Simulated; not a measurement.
**A low-energy model for TcS2 (1H sheet): bands, U and J**

Wanted: the parameters of a Hubbard-Kanamori model for TcS2 (1H sheet).

Method: non-magnetic PBEsol, then constrained RPA, plane waves, PAW.

**1. Starting point**

The cell holds 3 atoms: 1 Tc and 2 S. Its edges and angles: a = 3.240 Å, b = 3.240 Å, c = 30.263 Å, α = 90.0°, β = 90.0°, γ = 120.0°. Vacuum lies along c.

The structure was relaxed with PBEsol. The structure was generated from a model, not taken from a measurement. The runs that relaxed it are not among those shown. The program's search for lower electronic states was switched off, so nothing shows that the state found is the lowest. The default PAW set here is soft_2. Its files were made with PBE. The Coulomb interaction is cut off across the vacuum.

**2. PBEsol bands and orbital weights**

This step: DFT, PBEsol, plane waves, PAW.

Input file input.yaml:

```yaml
crystal:
  lattice:
    - [-2.80592858, 1.62000362, 0.0]
    - [0.0, -3.24000724, 0.0]
    - [0.0, 0.0, 30.26341314]
  atoms:
    - { symbol: Tc, position: [0.0, 0.0, 0.3124002101] }
    - { symbol: S, position: [0.3333333333, 0.6666666667, 0.3599975578] }
    - { symbol: S, position: [0.3333333333, 0.6666666667, 0.2648028623] }
  periodic: [true, true, false]
kpoints:
  mp_grid: { grid: [9, 9, 1] }
  band_path:
    path:
      - [0.0, 0.0, 0.0]
      - [0.5, 0.0, 0.0]
      - [0.33333333, 0.33333333, 0.0]
      - [0.0, 0.0, 0.0]
    npoints: 10
hamiltonian:
  xc: pbesol
scf:
  occupations: { method: gaussian, width: 0.08 }
  n_extra_bands: 19
  max_iter: 150
  lower_state_search: "off"
output:
  eigenvalues: true
  forces: true
  stress: true
  fatbands: true
  write_density: true
  write_potential: true
  elf: true
  volumetric_format: npy
```

Command:

```
dft run input.yaml --threads 8 --pin off --max-ram 14745MiB --backend cpu --events-out ev --progress --plain --runs-dir out
```

Numbers of over 12 decimals in the logs are rounded to 6 here.

Output:

```text
scf.n_extra_bands = 19 over 14 filled bands (N_el = 27.0): the run solves 33 bands
Engine: dft, aarch64-unknown-linux-gnu
Pseudopotentials: kind: paw
Pseudopotential: Tc, paw, valence charge 15, recommended cutoff 500 eV (normal), Tc.paw
Pseudopotential: S, paw, valence charge 6, recommended cutoff 420 eV (normal), S.paw
Functional definition: PBEsol
  exchange = pbesol_x
  correlation = pbesol_c
Crystal: 3 atoms, lattice volume = 275.132 Å³
Basis set: ecut = 500 eV, 6921 PW (Γ), exchange–correlation on 48×48×450 points (8 copies of the dense FFT grid, shifted against one another)
Bands: 33, of which v1, the nominal top of the filled ones, is band 14 counted from 1 (13 counted from 0)
Symmetry: 12 space group operations
Space group: P-6m2 (ITA 187), of the structure as read, at distance tolerance 6.5e-5 Å
k-points: 12 of 81 (time reversal used)
Non-local potential: Tc, projectors of the file, l = 0: 3, l = 1: 3, l = 2: 2, l = 3: 2
Non-local potential: S, projectors of the file, l = 0: 2, l = 1: 2, l = 2: 2
PAW form: soft (Blöchl's): semilocal exchange-correlation on the pseudo side does not see the compensation charge
PAW frozen core: Tc, regenerated for the run's functional, and the local potential with it (the file was generated under x = pbe(κ = 0.804, μ = 0.219515), c = pbe(β = 0.066725))
PAW frozen core: S, regenerated for the run's functional, and the local potential with it (the file was generated under x = pbe(κ = 0.804, μ = 0.219515), c = pbe(β = 0.066725))
PAW one-centre angular grid: Tc, 590 points (default); XC on 64 Gauss nodes
PAW one-centre angular grid: S, 110 points (default); XC on 64 Gauss nodes
Initial density: superposition of atomic densities (neutral atoms: chi_scale 0, normalization atom)
Initial wavefunctions: pseudopotential atomic-orbital guess
Functional: x = pbesol(κ = 0.804, μ = 0.123457), c = pbesol(β = 0.046)
SCF iter   1: F=—  HF=-7109.456327 eV  |F-HF|=—  |Δ(HF+E_count)|=         —  Δρ=2.02e-2  dr2=2.49e0  ethr=3.10e-3  ⟨swp⟩=13.1  Hψ=3597  notcnv=0  defer=69
preconditioner: auto → LDOS  [insulator: Δε(μ)=0.273 eV  Ē_g=14.612 eV  σ=0.080 eV  W_gap=0.75  n_scr=16 (ndim 8)  ℏωp=9.8 eV  f_vac=0.770  D(μ)=2.17/eV (n_scr^D=10)  ε∞_Penn≈1.4  β→1.0]
SCF iter   2: F=—  HF=-7109.507254 eV  |F-HF|=—  |Δ(HF+E_count)|=   5.09e-2  Δρ=1.65e-2  dr2=3.10e0  ethr=3.10e-3  ⟨swp⟩=5.2  Hψ=876  notcnv=0  defer=164
SCF iter   3: F=—  HF=-7108.909881 eV  |F-HF|=—  |Δ(HF+E_count)|=   5.97e-1  Δρ=2.83e-3  dr2=3.05e-2  ethr=3.10e-3  ⟨swp⟩=3.9  Hψ=773  notcnv=0  defer=151
SCF iter   4: F=—  HF=-7108.907218 eV  |F-HF|=—  |Δ(HF+E_count)|=   2.66e-3  Δρ=5.99e-4  dr2=6.67e-4  ethr=1.13e-4  ⟨swp⟩=3.2  Hψ=651  notcnv=0  defer=149
SCF iter   5: F=—  HF=-7108.907302 eV  |F-HF|=—  |Δ(HF+E_count)|=   8.48e-5  Δρ=1.61e-4  dr2=3.86e-5  ethr=2.47e-6  ⟨swp⟩=3.5  Hψ=595  notcnv=0  defer=149
SCF iter   6: F=—  HF=-7108.907298 eV  |F-HF|=—  |Δ(HF+E_count)|=   3.99e-6  Δρ=4.91e-5  dr2=4.52e-6  ethr=1.43e-7  ⟨swp⟩=3.5  Hψ=682  notcnv=0  defer=149
SCF iter   7: F=—  HF=-7108.907300 eV  |F-HF|=—  |Δ(HF+E_count)|=   1.19e-6  Δρ=1.04e-5  dr2=1.51e-7  ethr=1.67e-8  ⟨swp⟩=3.5  Hψ=525  notcnv=0  defer=149
SCF iter   8: F=-7108.907300 eV  HF=-7108.907300 eV  |F-HF|=5.02e-8  |Δ(HF+E_count)|=   4.40e-7  Δρ=1.82e-6  dr2=6.67e-9  ethr=3.70e-10  ⟨swp⟩=31.7  Hψ=5344  notcnv=0
SCF 1 converged in 8 iterations: F = -7108.907300 eV  dr2 = 6.67e-9
  greatest PAW one-centre occupation: 0.990 electrons in one spin orbital (limit 2), on the Tc atom at site 0 (counted from 0), in its partial waves of l = 0
NSCF: frozen V_eff on 31 k-points
WARN: The input density's exchange-correlation potential varies sharply where the density is thin. Do not read a vacuum level from v_tot or v_xc, or from such a field of the output density. On a cell that repeats whose density bears no net charge and no dipole along the vacuum's axis use v_es (v_loc + v_h of the components); under efield.dipole_correction with no amplitude use v_es + v_field, which holds any external [...]
SCF converged after 8 iterations
Free energy (F): -7108.907300 eV
Harris-Foulkes:  -7108.907300 eV  (|F-HF|=5.02e-8)
Internal energy: -7108.900552 eV  (E = F + TS)
E sigma→0 (E₀):  -7108.903926 eV
Entropy (-TS):   -0.006748 eV (-2.249 meV/atom)
Fermi energy:    -4.447941 eV
--- Per-component energies (eV) ---
  E_band       = -617.880354
  E_kinetic    = 838.495980
  E_local      = -47682.318838  (includes V_loc(G=0)·N_el)
  E_nonlocal   = 346.440271
  E_hartree    = 23240.015838
  E_xc         = -429.920553
  E_vxc        = -468.484324  (∫ρ·V_xc dr)
  E_paw        = -4388.145431  (= ΣΔE_a)
  E_vpaw       = -132.047557  (= ΣTr[D̂ρ^β])
  E_aug_tail   = -0.000010  (compensation charges beyond the density's cutoff)
  E_ewald      = 20966.181448
  E_core_change = 0.350743  (= ΣΔE_core)
  E_smearing   = -0.006748  (= −TS)
  E_closure    = -0.000000  (closes the sum)
  Σ components = -7108.907300   (vs F -7108.907300, Δ=0.00e0)
--- Forces (eV/Å), atoms counted from 1 ---
  atom   1  Tc    -0.00000000     0.00000000     0.00000000
  atom   2  S     -0.00000000     0.00000000    -0.00090557
  atom   3  S     -0.00000000     0.00000000     0.00090557
  max |Σ_I F_I| component: 2.41e-16 eV/Å
--- 2D stress c σ (N/m, compression-positive) ---
        0.005193       0.000000       0.000000
        0.000000       0.005193       0.000000
        0.000000       0.000000       0.000000
  P = ½ c Tr σ = 0.0052 N/m
--- Band table (eV; the first three rows and the last of 12) ---
  k-point 0: bands = [... 10 lower, -8.2259, -7.2392, -5.8496, -3.5923, -3.5923, -3.0421, -3.0421, -0.5232 (-0.5246°), ... 15 higher]
  k-point 1: bands = [... 10 lower, -8.4584, -6.9054, -6.0276, -3.8231, -3.4399, -3.3076, -3.2853, -0.1840 (-0.1872°), ... 15 higher]
  k-point 2: bands = [... 10 lower, -8.7124, -6.8963, -6.6308, -3.8753, -3.8166, -3.6950, -2.7190, 0.4480 (0.4460°), ... 15 higher]
  k-point 11: bands = [... 10 lower, -8.8386, -7.8768, -6.5517, -5.4133, -3.1076, -3.0017, -1.7906, 0.8087, ... 15 higher]
  ° read free of the cell's end (the report's vacuum.weakly_bound_levels)
```

The job ended after 9.5 s (8 threads of Arm Neoverse V2, shared host; peak memory 0.93 GiB; 73 s of CPU time).

The column dr2 measures how far the density is from self-consistency, as an energy; F and HF (Harris–Foulkes) agree once it is small.

Electronic bands along the path, in eV, zero at the Fermi level:

| point | band 11 | band 12 | band 13 | band 14 | band 15 | band 16 | band 17 | band 18 |
| --- | --- | --- | --- | --- | --- | --- | --- | --- |
| Γ | -3.78 | -2.79 | -1.40 | 0.86 | 0.86 | 1.41 | 1.41 | 3.92 |
| halfway | -4.11 | -2.53 | -2.36 | 0.49 | 0.52 | 0.90 | 1.87 | 5.08 |
| M | -3.09 | -3.06 | -2.37 | -0.26 | 0.21 | 2.09 | 2.51 | 4.42 |
| halfway | -4.15 | -3.13 | -2.38 | -0.45 | 0.71 | 1.74 | 2.46 | 4.88 |
| K | -4.39 | -3.43 | -2.10 | -0.97 | 1.34 | 1.45 | 2.66 | 5.26 |
| halfway | -4.10 | -2.58 | -2.37 | 0.18 | 0.51 | 0.65 | 2.29 | 5.45 |
| Γ | -3.78 | -2.79 | -1.40 | 0.86 | 0.86 | 1.41 | 1.41 | 3.92 |

Of the projections kept (Tc 4d, S 3p), the largest for each band there; the rest of the weight can lie on other orbitals:

| point | band 11 | band 12 | band 13 | band 14 | band 15 | band 16 | band 17 | band 18 |
| --- | --- | --- | --- | --- | --- | --- | --- | --- |
| Γ | Tc 4d 0.62 | S 3p 0.99 | Tc 4d 0.65 | S 3p 0.62 | S 3p 0.62 | S 3p 0.65 | S 3p 0.65 | S 3p 0.03 |
| M | S 3p 0.82 | S 3p 0.78 | Tc 4d 0.54 | Tc 4d 0.84 | Tc 4d 0.82 | Tc 4d 0.44 | S 3p 0.54 | S 3p 0.10 |
| K | S 3p 0.97 | S 3p 0.61 | Tc 4d 0.83 | Tc 4d 0.84 | Tc 4d 0.67 | Tc 4d 0.48 | Tc 4d 0.52 | Tc 4d 0.01 |
| Γ | Tc 4d 0.62 | S 3p 0.99 | Tc 4d 0.65 | S 3p 0.62 | S 3p 0.62 | S 3p 0.65 | S 3p 0.65 | S 3p 0.03 |

Electrostatic potential energy in the ca plane at fractional y = 0.667, with atoms of S within 0.2 Å of it. With pseudopotentials it is smooth inside the atoms' cores, unlike the true potential.

Ten even steps from '0' (-41 eV) to '9' (0 eV), each cell a mean:
```
99999999999999999999987656789999999999999999
99999999999999999999987656789999999999999999
99999999999999999998777777777899999999999999
99999999999999999973136888621379999999999999
99999999999999999840003787200048999999999999
99999999999999999830103787201048999999999999
99999999999999999961015888510269999999999999
99999999999999999987677777776789999999999999
```
Columns run along c (16.0 Å, from fractional 0.02 to 0.55 of the cell; values clipped at the 3rd and 97th percentile), rows up along a (3.2 Å). Atoms in or near the plane, at fractional coordinates: S at (0.36, 0.33), S at (0.26, 0.33).

ELF in the ca plane at fractional y = 0.667, with atoms of S within 0.2 Å of it. It is the smooth field of the valence electrons, not physical close to the nuclei.

Values, 5 rows by 16 columns, each cell a mean:
```
0.00 0.00 0.00 0.00 0.00 0.01 0.09 0.24 0.26 0.22 0.23 0.06 0.01 0.00 0.00 0.00
0.00 0.00 0.00 0.00 0.00 0.10 0.43 0.59 0.30 0.36 0.59 0.36 0.05 0.00 0.00 0.00
0.00 0.00 0.00 0.00 0.03 0.44 0.88 0.61 0.46 0.57 0.65 0.84 0.30 0.01 0.00 0.00
0.00 0.00 0.00 0.00 0.04 0.51 0.91 0.40 0.46 0.53 0.48 0.88 0.36 0.02 0.00 0.00
0.00 0.00 0.00 0.00 0.01 0.22 0.69 0.75 0.37 0.49 0.76 0.61 0.13 0.00 0.00 0.00
```
Columns run along c (16.0 Å, from fractional 0.02 to 0.55 of the cell), rows up along a (3.2 Å). Atoms in or near the plane, at fractional coordinates: S at (0.36, 0.33), S at (0.26, 0.33).

**3. Constrained RPA: Tc d + anion p, bands v8 to c3, 6×6×1 mesh, medium accuracy**

Constrained RPA screens the interaction with every transition except those inside the target bands, which a later many-body model would treat itself.

This step: constrained RPA on PBEsol, plane waves, PAW.

input.yaml, the sections that differ from step 2:

```yaml
kpoints:
  mp_grid: { grid: [9, 9, 1] }
output:
  crpa:
    kmesh: [6, 6, 1]
    target_bands: [v8, c3]
    projections: [{ species: Tc, l: d, shell: 4 }, { species: S, l: p, shell: 3 }]
  local_orbitals:
    kmesh: [12, 12, 1]
    orbitals: [{ species: Tc, l: d, shell: 4 }, { species: S, l: p, shell: 3 }]
    window: { bands: [v8, c3] }
    seedname: lo
# crystal, hamiltonian, scf: as in step 2
```

Output:

```text
[...]
Crystal: 3 atoms, lattice volume = 275.132 Å³
Basis set: ecut = 500 eV, 6921 PW (Γ)
Bands: 33, of which v1, the nominal top of the filled ones, is band 14 counted from 1 (13 counted from 0)
Symmetry: 12 space group operations
[...]
k-points: 12 of 81 (time reversal used)
[...]
SCF iter   1: F=—  HF=-7109.456440 eV  |F-HF|=—  |Δ(HF+E_count)|=         —  Δρ=2.02e-2  dr2=2.50e0  ethr=3.10e-3  ⟨swp⟩=12.7  Hψ=3576  notcnv=0  defer=76
[...]
SCF iter   8: F=-7108.907398 eV  HF=-7108.907398 eV  |F-HF|=2.79e-8  |Δ(HF+E_count)|=   3.34e-7  Δρ=1.94e-6  dr2=7.01e-9  ethr=3.70e-10  ⟨swp⟩=20.0  Hψ=3752  notcnv=0
SCF 1 converged in 8 iterations: F = -7108.907398 eV  dr2 = 7.01e-9
[...]
NSCF: frozen V_eff on 22 k-points
[...]
cRPA screening: q 1/36
cRPA screening: q 2/36
cRPA screening: q 4/36 (q-point 3)
cRPA screening: q 6/36 (q-point 4)
cRPA screening: q 7/36
cRPA screening: q 11/36 (q-point 8)
cRPA screening: q 15/36 (q-point 9)
cRPA screening: q 19/36 (q-point 13)
cRPA screening: q 23/36 (q-point 14)
cRPA screening: q 27/36 (q-point 15)
cRPA screening: q 29/36 (q-point 18)
cRPA screening: q 31/36 (q-point 19)
cRPA screening: q 33/36 (q-point 20)
SCF converged after 8 iterations
Free energy (F): -7108.907398 eV
[...]
Internal energy: -7108.900650 eV  (E = F + TS)
E sigma→0 (E₀):  -7108.904024 eV
Entropy (-TS):   -0.006748 eV (-2.249 meV/atom)
Fermi energy:    -4.447885 eV
[...]
--- Band table (eV; the first three rows and the last of 12) ---
  k-point 0: bands = [... 10 lower, -8.2259, -7.2392, -5.8495, -3.5923, -3.5923, -3.0420, -3.0420, -0.5249, ... 15 higher]
  k-point 1: bands = [... 10 lower, -8.4583, -6.9053, -6.0275, -3.8231, -3.4398, -3.3075, -3.2853, -0.1876, ... 15 higher]
  k-point 2: bands = [... 10 lower, -8.7124, -6.8962, -6.6307, -3.8752, -3.8165, -3.6950, -2.7189, 0.4456, ... 15 higher]
  k-point 11: bands = [... 10 lower, -8.8385, -7.8767, -6.5517, -5.4132, -3.1076, -3.0016, -1.7905, 0.8088, ... 15 higher]
  the weakly bound empty levels are not read free of the cell's end (no_gap_told)
--- cRPA (band scheme, projected local orbitals): target bands 7..17 (1-based), 11 Wannier function(s), 6×6×1 mesh, 34 bands' worth read of 39 solved, ecut_chi 136.0 eV, v(q+G=0) probe_charge, pair densities all_electron ---
  χ-basis size per q: N_G = 951..1029
  window electrons = 15.0000, filled by tetrahedron_uncorrected; constrained ε̄⁻¹(q = 0, 0) head = 0.821240; min gauge Gram eig = 0.7401
  Kanamori averages over each shell's own Wannier functions (sites counted from 0, functions from 1):
  Each shell's averages of U are screened by what lies outside the whole window alone: parameters of one model of all the shells.
    Site 0, 4D, 5 of 5 d orbitals (Wannier functions 1, 2, 3, 4, 5; wannier90's mr 1, 2, 3, 4, 5):
      screened: U = 6.6925 eV, U' = 5.8954 eV, J = 0.4049 eV
      screened, to within: U = 2.5e-2 eV, U' = 2.5e-2 eV, J = 8.6e-4 eV
      bare: V = 14.2901 eV, V' = 13.2332 eV, J = 0.5356 eV
    Site 1, 3P, 3 of 3 p orbitals (Wannier functions 6, 7, 8; wannier90's mr 1, 2, 3):
      screened: U = 6.7637 eV, U' = 5.8303 eV, J = 0.4722 eV
      screened, to within: U = 1.7e-2 eV, U' = 1.7e-2 eV, J = 8.7e-4 eV
      bare: V = 12.5603 eV, V' = 11.1781 eV, J = 0.7015 eV
    Site 2, 3P, 3 of 3 p orbitals (Wannier functions 9, 10, 11; wannier90's mr 1, 2, 3):
      screened: U = 6.7637 eV, U' = 5.8303 eV, J = 0.4722 eV
      screened, to within: U = 1.7e-2 eV, U' = 1.7e-2 eV, J = 8.7e-4 eV
      bare: V = 12.5603 eV, V' = 11.1781 eV, J = 0.7015 eV
  Hermiticity witness max|P − P†| over intra, direct and exchange elements: 8.88e-15 eV (screened), 3.55e-15 eV (bare)
  Reality witness max|Im| over intra, direct and exchange elements: 1.61e-9 eV (screened), 1.45e-14 eV (bare)
```

Run time: 4.9 min. Hardware: 8 threads; peak memory 3.3 GiB; 38 min of CPU time.

Numbers from this step:

- U: 6.693 eV
- U prime (inter-orbital): 5.895 eV
- J: 0.4049 eV
- bare V: 14.29 eV
- bare J: 0.5356 eV
- stated bound on U: 0.02429 eV
- U over bare V: 0.4683
- electrons in the window: 15
- head of the constrained inverse dielectric matrix: 0.8212
- least eigenvalue of the projection's overlap: 0.7401
- target functions: 11
- bands in the sums: 34
- r.m.s. miss of the model bands: 2.16e-4 eV
- width of the target bands: 10.10 eV
- weight of the projected orbitals in the window: 0.9395

On the Tc d shell, screening brings the on-site interaction from 14.3 eV down to U = 6.69 eV.

(Continued in part 2 of 2.)

[Paths, hosts, dates, memory and timing lines, banners, echoed tables and standing remarks are left out of the program output.]

[Logs are printed without paths, hosts, clocks, repeated set-up lines and the standing remarks that a program may print on its own settings, such as how far it seeks lower states.]

[Runs of the session that timed out or met a known fault of the program may be left out.]

[Hosts, paths, dates, database ids (printed as entryN), source tags and the programs' standing remarks are cut or masked in the printed files.]
